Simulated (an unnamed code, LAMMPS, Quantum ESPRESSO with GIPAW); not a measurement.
# P6Ca3O18: from melt to NMR spectrum, part 3 of 3

LAMMPS, the unnamed code and Quantum ESPRESSO with GIPAW; PBEsol.

So far. Step 3 (Field gradients): The largest coupling is 8.9 MHz, on O21 (bridging P-O-P).

**5. Shieldings**

Level of this step: DFT, PBEsol, plane-wave PAW (pslibrary 1.0.0 recipes), scalar-relativistic, GIPAW shieldings (Quantum ESPRESSO with GIPAW).

A weak, long-wave magnetic field induces currents, and the field that they make at each nucleus is its shielding.

File nmr.in:

```
&inputgipaw
  job = 'nmr'
  prefix = 'x'
  tmp_dir = './tmp/'
  restart_mode = 'from_scratch'
  verbosity = 'low'
  q_gipaw = 0.01
  spline_ps = .true.
  conv_threshold = 1.0d-12
  use_nmr_macroscopic_shape = .false.
  pawproj(1) = .true.
  pawproj(2) = .true.
  pawproj(3) = .true.
/
```

The run is started by

```
$ mpirun -np 4 gipaw.x -in nmr.in > nmr.out
```

What it wrote:

```text
[banner, memory and clock lines left out]
[a note of our patched build left out]

     Parallelizing q-star over 1 images

     IMPORTANT: XC functional enforced from input :
     Exchange-correlation= PBESOL
                           (   1   4  10   8   0   0   0)
     Any further DFT definition will be discarded
     Please, verify this is what you really want

     Check: negative core charge=   -0.000004
[...]
projs nearly linearly dependent: l=0  n1,n2= 1, 2  s=  0.99168239
[...]
alpha_pv=     75.1287 eV

     spline_ps is .false., expect some extrapolation errors

     q-space interpolation up to    60.00 Rydberg

     GIPAW job: nmr
     NMR macroscopic correction: no
[...]
Computing the magnetic susceptibility     isolve=0    ethr=  0.1000E-11
     Starting from scratch
     k-point #    1 of     4      pool #  1
[...]
End of magnetic susceptibility calculation

     f-sum rule (1st term):
          -162.0897          0.0068         -0.0091
             0.0058       -162.0928          0.0143
            -0.0071          0.0115       -162.1063

     f-sum rule (2nd term):
            -4.2393          0.0034          0.0042
             0.0036         -4.2290         -0.0076
             0.0048         -0.0075         -4.2290

     f-sum rule (should be  -166.4122):
          -166.3290          0.0103         -0.0048
             0.0094       -166.3218          0.0066
            -0.0023          0.0040       -166.3353

[... susceptibilities left out ...]
     Contributions to the NMR chemical shifts: -------------------------------

     Macroscopic shape contribution in ppm:                    0.00
             0.0000          0.0000          0.0000
             0.0000          0.0000          0.0000
             0.0000          0.0000          0.0000

     Core contribution in ppm:

     Atom  1  P   pos: (  0.591600  0.451403  0.639665)  core sigma:         907.87
     Atom  2  P   pos: (  0.659007  0.898464  0.147016)  core sigma:         907.87
     Atom  3  P   pos: (  0.998473  0.406968  0.671150)  core sigma:         907.87
     Atom  4  P   pos: (  0.047833  0.340535  0.093870)  core sigma:         907.87
     Atom  5  P   pos: (  0.702585  0.854013  0.562321)  core sigma:         907.87
     Atom  6  P   pos: (  0.108021  0.761016  0.614024)  core sigma:         907.87
     Atom  7  Ca  pos: (  0.306143  0.145992  0.391214)  core sigma:        1264.01
     Atom  8  Ca  pos: (  0.550166  0.439079  0.110744)  core sigma:        1264.01
     Atom  9  Ca  pos: (  0.161381  0.803266  0.083448)  core sigma:        1264.01
     Atom 10  O   pos: (  0.044689  0.546193  0.568022)  core sigma:         270.50
     Atom 11  O   pos: (  0.486573  0.425858  0.458851)  core sigma:         270.50
     Atom 12  O   pos: (  0.116724  0.138908  0.109594)  core sigma:         270.50
     Atom 13  O   pos: (  0.905684  0.905992  0.633182)  core sigma:         270.50
     Atom 14  O   pos: (  0.569486  1.004920  0.609071)  core sigma:         270.50
[...]
Atom 27  O   pos: (  0.542724  0.107800  0.169752)  core sigma:         270.50

     Bare contribution in ppm:

     Atom  1  P   pos: (  0.591600  0.451403  0.639665)  bare sigma:         -38.36
[...]
Atom  2  P   pos: (  0.659007  0.898464  0.147016)  bare sigma:         -39.39
[...]
Atom  3  P   pos: (  0.998473  0.406968  0.671150)  bare sigma:         -38.75
[...]
Atom  4  P   pos: (  0.047833  0.340535  0.093870)  bare sigma:         -39.64
[...]
Atom  5  P   pos: (  0.702585  0.854013  0.562321)  bare sigma:         -39.33
[...]
Atom  6  P   pos: (  0.108021  0.761016  0.614024)  bare sigma:         -38.69
[...]
Atom  7  Ca  pos: (  0.306143  0.145992  0.391214)  bare sigma:          97.58
[...]
Atom  3  P   pos: (  0.998473  0.406968  0.671150)  Total sigma:         330.44
[...]
P       3    anisotropy:    193.43    eta:    0.0298
[...]
Atom  4  P   pos: (  0.047833  0.340535  0.093870)  Total sigma:         292.99
[...]
P       4    anisotropy:   -169.65    eta:    0.5919
[...]
Atom  5  P   pos: (  0.702585  0.854013  0.562321)  Total sigma:         324.41
[...]
P       5    anisotropy:    199.16    eta:    0.0601
[...]
Atom  6  P   pos: (  0.108021  0.761016  0.614024)  Total sigma:         309.52
[...]
P       6    anisotropy:    269.90    eta:    0.3307
[...]
Atom  7  Ca  pos: (  0.306143  0.145992  0.391214)  Total sigma:        1059.73
[...]
Ca      7    anisotropy:     58.99    eta:    0.9988
[...]
Atom  8  Ca  pos: (  0.550166  0.439079  0.110744)  Total sigma:        1097.35
[...]
Ca      8    anisotropy:     31.39    eta:    0.4970
[...]
Atom  9  Ca  pos: (  0.161381  0.803266  0.083448)  Total sigma:        1111.62
[...]
Ca      9    anisotropy:     45.75    eta:    0.5110
[...]
Atom 10  O   pos: (  0.044689  0.546193  0.568022)  Total sigma:         124.82
[...]
O      10    anisotropy:     91.85    eta:    0.1645
[...]
Atom 11  O   pos: (  0.486573  0.425858  0.458851)  Total sigma:         136.80
[...]
O      11    anisotropy:     80.12    eta:    0.1120
[...]
Atom 12  O   pos: (  0.116724  0.138908  0.109594)  Total sigma:         106.18
[...]
O      12    anisotropy:     90.96    eta:    0.5732
[...]
Atom 13  O   pos: (  0.905684  0.905992  0.633182)  Total sigma:         122.85
[...]
O      13    anisotropy:     92.27    eta:    0.0849
[...]
Atom 14  O   pos: (  0.569486  1.004920  0.609071)  Total sigma:         129.37
[...]
O      14    anisotropy:     69.75    eta:    0.5583
[...]
Atom 15  O   pos: (  0.511097  0.393394  0.822366)  Total sigma:         122.37
[...]
O      15    anisotropy:    109.10    eta:    0.1627
[...]
Atom 16  O   pos: (  0.191362  0.834151  0.434641)  Total sigma:         130.05
[...]
O      16    anisotropy:     78.89    eta:    0.5160
[...]
Atom 17  O   pos: (  0.500113  0.766230  0.089577)  Total sigma:         102.11
[...]
O      17    anisotropy:     70.53    eta:    0.4749
[...]
Atom 18  O   pos: (  0.210412  0.770864  0.794465)  Total sigma:         124.93
[...]
O      18    anisotropy:     95.91    eta:    0.2307
[...]
Atom 19  O   pos: (  0.838058  0.886774  0.037162)  Total sigma:         126.23
[...]
O      19    anisotropy:    122.27    eta:    0.3232
[...]
Atom 20  O   pos: (  0.208702  0.473948  0.145109)  Total sigma:         108.79
[...]
O      20    anisotropy:     65.15    eta:    0.5463
[...]
Atom 21  O   pos: (  0.656180  0.666925  0.670646)  Total sigma:         129.20
[...]
O      21    anisotropy:    100.25    eta:    0.1264
[...]
Atom 22  O   pos: (  0.861271  0.427673  0.168546)  Total sigma:         109.75
[...]
O      22    anisotropy:    123.48    eta:    0.3723
[...]
Atom 23  O   pos: (  0.723083  0.796381  0.353920)  Total sigma:         110.31
[...]
O      23    anisotropy:     90.33    eta:    0.1220
[...]
Atom 24  O   pos: (  0.988774  0.469470  0.877829)  Total sigma:         131.62
[...]
O      24    anisotropy:    106.65    eta:    0.0628
[...]
Atom 25  O   pos: (  0.128400  0.207790  0.640860)  Total sigma:         130.98
[...]
O      25    anisotropy:     89.99    eta:    0.1181
[...]
Atom 26  O   pos: (  0.794244  0.351859  0.607662)  Total sigma:         123.20
[...]
O      26    anisotropy:     95.59    eta:    0.0695
[...]
Atom 27  O   pos: (  0.542724  0.107800  0.169752)  Total sigma:         110.34
[...]
O      27    anisotropy:     84.97    eta:    0.7313
[...]
```

Hardware: 4 MPI ranks of Arm Neoverse V1, shared host.

This build of gipaw.x prints that it isn't audited and that its numbers are no references by themselves.

The f-sum rule, a check on cutoff and mesh, is missed by at most 0.090 electrons on its diagonal, or 0.003 an atom.

**6. NMR parameters atom by atom**

To read the numbers as a spectroscopist would, each atom is sorted by its first and second neighbours.

The shieldings hold no macroscopic shape term. Neighbours count within bond cut-offs, each next neighbour once, also across a shared edge; Qn counts bridges to any network cation, and angles are those at anions between two network cations; modifiers count anions within a fixed reach (Li 2.6, Na and Ca 3.0, Sr 3.2, Ba 3.4, K 3.45 Å to O), and bonds to H stay out of an anion's mean; (×n) marks like atoms. Qn is a tetrahedron with n bridging anions; a number in brackets is a coordination number. C_Q is for 17O and 43Ca.

```
atom      surroundings    further  mean bond (Å)  bridge angle (°)  σ_iso (ppm)  span (ppm)  C_Q (MHz)   η_Q
  P1                Q2   next 2 P          1.557               137        312.8       305.0          -     -
  P2                Q1   next 1 P          1.566               134        289.5       216.8          -     -
  P3                Q3   next 3 P          1.543               139        330.4       195.3          -     -
  P4                Q1   next 1 P          1.557               147        293.0       203.1          -     -
  P5                Q3   next 3 P          1.543               136        324.4       203.1          -     -
  P6                Q2   next 2 P          1.559               134        309.5       299.7          -     -
 Ca7             Ca[6]          -          2.340                 -         1060          79      -3.42  0.48
 Ca8             Ca[6]          -          2.382                 -         1097          37       2.05  0.83
 Ca9             Ca[6]          -          2.387                 -         1112          54       2.66  0.35
 O10    bridging P-O-P          -          1.608               136        124.8        96.9      -8.73  0.26
 O11  non-bridging P-O  near 2 Ca          1.501                 -        136.8        83.1      -5.62  0.17
 O12  non-bridging P-O  near 2 Ca          1.523                 -        106.2       108.3      -5.53  0.52
 O13    bridging P-O-P          -          1.600               131        122.8        94.9      -8.41  0.43
 O14  non-bridging P-O  near 1 Ca          1.472                 -        129.4        82.7      -4.94  0.16
 O15  non-bridging P-O  near 1 Ca          1.482                 -        122.4       115.0      -5.27  0.09
 O16  non-bridging P-O  near 2 Ca          1.503                 -        130.0        92.5      -5.63  0.16
 O17  non-bridging P-O  near 2 Ca          1.529                 -        102.1        81.7      -5.42  0.19
 O18  non-bridging P-O  near 1 Ca          1.480                 -        124.9       103.3      -5.15  0.09
 O19  non-bridging P-O  near 1 Ca          1.500                 -        126.2       135.4      -5.49  0.16
 O20  non-bridging P-O  near 2 Ca          1.534                 -        108.8        77.0      -5.11  0.30
 O21    bridging P-O-P          -          1.597               143        129.2       104.5      -8.89  0.22
 O22  non-bridging P-O  near 1 Ca          1.499                 -        109.7       138.8      -5.27  0.16
 O23    bridging P-O-P          -          1.627               134        110.3        94.0      -7.89  0.38
 O24    bridging P-O-P          -          1.607               147        131.6       108.9      -8.80  0.24
 O25  non-bridging P-O  near 1 Ca          1.472                 -        131.0        93.5      -4.92  0.19
 O26    bridging P-O-P          -          1.600               132        123.2        97.8      -8.48  0.40
 O27  non-bridging P-O  near 2 Ca          1.528                 -        110.3       105.7      -5.84  0.24
```

Gathered by surroundings (P_Q = |C_Q| (1 + η²/3)^½):

```
nucleus      surroundings  atoms  scale  mean (ppm)     range (ppm)  mean P_Q (MHz)
    31P                Q1      2  σ_iso       291.3  289.5 to 293.0               -
    31P                Q2      2  σ_iso       311.2  309.5 to 312.8               -
    31P                Q3      2  σ_iso       327.4  324.4 to 330.4               -
    17O  non-bridging P-O     12  σ_iso       119.8  102.1 to 136.8            5.40
    17O    bridging P-O-P      6  σ_iso       123.7  110.3 to 131.6            8.69
   43Ca             Ca[6]      3  σ_iso        1090    1060 to 1112            2.85
```

**7. What came out**

- non-bridging anions per network cation: 2.00
- 31P in Q1: 2 atoms, mean σ_iso 291.3 ppm
- 31P in Q2: 2 atoms, mean σ_iso 311.2 ppm
- 31P in Q3: 2 atoms, mean σ_iso 327.4 ppm
- 17O, non-bridging P-O: 12 atoms, mean σ_iso 119.8 ppm, mean P_Q 5.40 MHz
- 17O, bridging P-O-P: 6 atoms, mean σ_iso 123.7 ppm, mean P_Q 8.69 MHz
- 43Ca, Ca with 6 neighbours: 3 atoms, mean σ_iso 1090 ppm, mean P_Q 2.85 MHz

**Reading.** The 27 atoms fall into 6 classes of surroundings; 31P covers σ_iso 289.5 to 330.4 ppm over Q1, Q2 and Q3. The mean 31P shift (read from the shieldings) falls with the number of bridging anions, by 16 to 20 ppm per bridge from Q1 to Q3, the order on which Qn assignments rest, though with so few atoms angles weigh in as well. Non-bridging oxygens have smaller couplings than bridging ones (mean P_Q 5.4 against 8.7 MHz), as their bonds to the modifiers are more ionic. The cell shrank by 2.6 % in volume. A cell this small, quenched at 20 K/ps, samples local units but gives no reliable shares of them. Strain and the lack of motion tend to raise the couplings of tetrahedral and modifier sites above measured ones. In tests on four oxide crystals this set-up gave field gradients 4 to 9 % above those of a second PAW code at oxygen, and 6 % below at Al in corundum. Semilocal functionals place the empty d states of Ca too low, which deshields neighbouring O and F too much. The k mesh (2×2×2, shifted) is coarse and was not converged for this cell.

[Banner, clock, file and message-heading lines were taken out of the pw.x and gipaw.x logs.]

[Logs are printed without paths, hosts, clocks, repeated set-up lines and the standing remarks that a program may print on its own settings, such as how far it seeks lower states.]

[Hosts, paths, dates, database ids (printed as entryN), source tags and the programs' standing remarks are cut or masked in the printed files.]

[Where a shifted k mesh is named, it is that of the shielding runs; field gradients and relaxations by the unnamed code can have run on the unshifted mesh.]

[This study's Quantum ESPRESSO runs used a patched development version (8.0dev).]
